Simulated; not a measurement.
# InAs monolayer: modes against uniaxial strain along a, the zigzag direction, with the width clamped, part 3 of 3

Wanted: the shifts of the zone-centre modes of InAs monolayer with strain.

DFT PBE, scalar-relativistic, plane waves, PAW; PAW set soft_1.

So far, highest optical mode at the zone centre (no LO-TO term) (cm⁻¹): step 4 (zone-centre response at rest) 222; step 6 (strain 5 %) 207.

### 7. A member of the series: uniaxial strain of -3 % along a, the zigzag direction, with the width clamped

The cell takes a uniaxial strain of -3 % along a, the zigzag direction, with the width clamped. The cell is held, and the atoms relax in it.

Contents of input.yaml:

```yaml
crystal:
  lattice:
    - [4.2300269927, 0.0, 0.0]
    - [-2.1150134964, 3.7766091076, 0.0]
    - [0.0, 0.0, 25.0]
  atoms:
    - { symbol: In, position: [0.3346167472, 0.6692334943, 0.4136779977] }
    - { symbol: As, position: [0.6653832528, 0.3307665057, 0.3863220023] }
  periodic: [true, true, false]
kpoints:
  mp_grid: { grid: [9, 9, 1] }
hamiltonian:
  xc: pbe
  pseudopotentials: { kind: paw, paw: { folder: soft_1 } }
scf:
  occupations: { method: gaussian, width: 0.02 }
output:
  forces: true
  stress: true
  eigenvalues: true
relax:
  adjacent_minimum: "off"
  f_tol: 0.001
  max_steps: 60
```

Launch:

```
$ dft run input.yaml --threads 8 --pin off --max-ram 16384MiB --backend cpu --events-out ev --progress --plain --runs-dir out
```

Numbers of over 12 decimals in the logs are rounded to 6 here.

The program printed:

```text
[...]
Crystal: 2 atoms, lattice volume = 399.379 Å³
Basis set: ecut = 420 eV, 7805 PW (Γ), exchange–correlation on 60×60×360 points (8 copies of the dense FFT grid, shifted against one another)
Bands: 18, of which v1, the nominal top of the filled ones, is band 14 counted from 1 (13 counted from 0)
Symmetry: 2 space group operations
[...]
--- Relaxed structure (4 steps of the walk, 4 accepted, 0 SCFs on fresh bases) ---
  F+E_penalty+E_count = -10453.72245432 eV   max|allowed force component| = 2.710e-4 eV/Å
  cell:  # Å, volume = 399.3790 Å³
    - [4.2300269927, 2.8001329327508536e-11, 0.0]
    - [-2.115013496375, 3.776609, 0.0]
    - [0.0, 0.0, 25.0]
  atoms:
    - { symbol: In, position: [0.335287, 0.670574, 0.413979] }
    - { symbol: As, position: [0.664713, 0.329426, 0.386021] }
[key lines of the parts left out:]
SCF converged after 4 iterations
Free energy (F): -10453.722454 eV
Fermi energy:    -4.365789 eV
P = ½ c Tr σ = 0.8314 N/m
```

It took 5.9 s on 8 threads of INTEL XEON PLATINUM 8581C at 2.30GHz (Emerald Rapids), shared host; peak memory 1 GiB; 40 s of CPU time.

The steps of the relaxation:

```
step  energy less that of the first step (eV)  largest force component (eV/Å)
   1                                   0.0000                          0.0930
   2                                  -0.0007                          0.0345
   3                                  -0.0008                          0.0003
   4                                  -0.0008                          0.0003
```

Forces are held to the 2 operations that the run works with; a distortion that breaks them can't arise in this run.

Final coordinates:

```
In As
1.0
     4.23003    0.00000    0.00000
    -2.11501    3.77661    0.00000
     0.00000    0.00000   25.00000
In As
1 1
Direct
  0.33529 0.67057 0.41398
  0.66471 0.32943 0.38602
```

Numbers from this step:

```
gap on the k-mesh : 0.8265 eV
area per atom     : 7.988 Å²
```

The largest force component left is 0.27 meV/Å.

### 8. Zone-centre modes of the member: uniaxial strain of -3 % along a, the zigzag direction, with the width clamped

The zone-centre modes follow for uniaxial strain of -3 % along a, the zigzag direction, with the width clamped.

input.yaml, the sections that differ from step 7:

```yaml
crystal:
  lattice:
    - [4.2300269927, 0.0, 0.0]
    - [-2.1150134964, 3.7766091076, 0.0]
    - [0.0, 0.0, 25.0]
  atoms:
    - { symbol: In, position: [0.3352870112, 0.6705740224, 0.4139794001] }
    - { symbol: As, position: [0.6647129888, 0.3294259776, 0.3860205999] }
  periodic: [true, true, false]
scf:
  occupations: { method: fixed }
output:
  eigenvalues: true
phonons:
  method: dfpt
# kpoints, hamiltonian: as in step 7
# relax: removed
```

The program printed:

```text
[...]
Crystal: 2 atoms, lattice volume = 399.379 Å³
Basis set: ecut = 420 eV, 7805 PW (Γ), exchange–correlation on 60×60×360 points (8 copies of the dense FFT grid, shifted against one another)
Bands: 18, of which v1, the nominal top of the filled ones, is band 14 counted from 1 (13 counted from 0)
Symmetry: 2 space group operations
k-points: 25 of 81 (time reversal used)
[...]
k-point 2: bands = [... 10 lower, -15.0657, -8.2035, -6.2255, -5.3781, -2.6073, -1.5394 (-1.5394°), -0.2028, 0.2937]
  k-point 24: bands = [... 10 lower, -14.4387, -9.4213, -6.8657, -5.5864, -2.7506, -0.4512 (-0.4512°), -0.1328, 0.9205]
  ° read free of the cell's end (the report's vacuum.weakly_bound_levels)
[...]
ASR residual: 1.359e-4 → 0.000e0 eV/Å²; symmetrization residual: 7.893e-5 eV/Å²
  ASR residual per site (eV/Å²): 6.69e-5 1.36e-4
  Γ frequencies (cm⁻¹): 0.00 0.00 0.00 125.69 231.53 232.15
[...]
[key lines of the parts left out:]
SCF converged after 13 iterations
Free energy (F): -10453.722454 eV
Fermi energy:    -4.779065 eV
```

Elapsed: 13 s, on 8 threads; peak memory 1.4 GiB.

This step gave:

```
sum-rule residual before enforcement                    : 1.36e-4 eV/Å²
highest optical mode at the zone centre (no LO-TO term) : 232.2 cm⁻¹
lowest optical zone-centre mode                         : 125.7 cm⁻¹
```

Without the LO-TO term. Patterns of degenerate modes are one choice out of their space. Modes at Γ, with each element's share of the kinetic energy:

```csv
mode,frequency (cm⁻¹),symmetry,In %,As %
1,0.0,acoustic,61,39
2,0.0,acoustic,61,39
3,0.0,acoustic,61,39
4,125.7,A',39,61
5,231.5,A'',39,61
6,232.2,A',39,61
```

The lowest optical mode is real, 126 cm⁻¹, and the highest lies at 232.2 cm⁻¹.

Between step 4 and this run (strain -3 %) the value for the highest optical mode at the zone centre (no LO-TO term) moves from 222 cm⁻¹ to 232 cm⁻¹ (+4 %).

### 9. All members side by side

The members are set side by side, also those not shown above.

Energies are extrapolated to zero smearing, and E0 is that at rest; the cell is clamped and the atoms are relaxed. State of the crystal along the series:

| strain (%) | E - E0 (meV/atom) | gap on mesh (eV) |
| --- | --- | --- |
| -3 | 8.996 | 0.8265 |
| -2 | 3.959 | 0.8231 |
| -1 | 0.9817 | 0.8136 |
| 0 | 0 | 0.7909 |
| 1 | 0.945 | 0.6917 |
| 2 | 3.745 | 0.5955 |
| 3 | 8.32 | 0.5028 |
| 4 | 14.59 | 0.4141 |
| 5 | 22.46 | 0.3303 |

Optical modes are counted from below at rest and tracked from member to member by their patterns, and modes that stay within 0.3 cm⁻¹ of each other stand once; labels, where given, are those at rest, then, where named, those of the strained cell; the cell is clamped and the atoms are relaxed. Optical modes along the series:

| strain (%) | optical mode 1 A1 to A' (cm⁻¹) | optical mode 2 E to A'' single part (cm⁻¹) | optical mode 3 E to A' single part (cm⁻¹) |
| --- | --- | --- | --- |
| -3 | 125.7 | 231.5 | 232.2 |
| -2 | 123.6 | 228.9 | 228.9 |
| -1 | 121.7 | 225.9 | 225.7 |
| 0 | 120 | 222.5 | 222.5 |
| 1 | 118.4 | 218.7 | 219.3 |
| 2 | 117 | 214.6 | 216.1 |
| 3 | 115.7 | 210.1 | 213 |
| 4 | 114.6 | 205.2 | 209.9 |
| 5 | 113.7 | 200.1 | 206.9 |

Value and slope at zero strain of a cubic (a lower polynomial where under five rows exist) through the rows within 2 % of rest. Slopes at rest:

| mode | frequency (cm⁻¹) | shift per percent of strain (cm⁻¹) |
| --- | --- | --- |
| optical mode 1 A1 to A' | 120 | -1.66 |
| optical mode 2 E to A'' single part | 222.5 | -3.59 |
| optical mode 3 E to A' single part | 222.5 | -3.22 |

### 10. Summary of results

```
members                                                          : 9
highest optical mode at the zone centre (no LO-TO term), at rest : 222.5 cm⁻¹
optical mode 1 A1 to A', shift per percent                       : -1.66 cm⁻¹
optical mode 2 E to A'' single part, shift per percent           : -3.59 cm⁻¹
optical mode 3 E to A' single part, shift per percent            : -3.22 cm⁻¹
```

In words: The strain lowers the symmetry: the level at 222.5 cm⁻¹ splits, into 200.1 and 206.9 cm⁻¹ at +5 %. The fastest shift in the table of slopes is -3.6 cm⁻¹ for each percent (optical mode 2 E to A'' single part). The width is clamped, so the contraction across the strain that a free sheet shows is left out. These are harmonic frequencies at zero temperature: anharmonic shifts, linewidths and thermal expansion are left out. The starting cell was built on a prototype and not taken from a measurement. Only the zone centre was solved, so an instability at another wavevector cannot show here. In a sheet the LO-TO splitting vanishes at the zone centre, so no such term is missing here.

[Logs are printed without paths, hosts, clocks, repeated set-up lines and the standing remarks that a program may print on its own settings, such as how far it seeks lower states.]

[Hosts, paths, dates, database ids (printed as entryN), source tags and the programs' standing remarks are cut or masked in the printed files.]
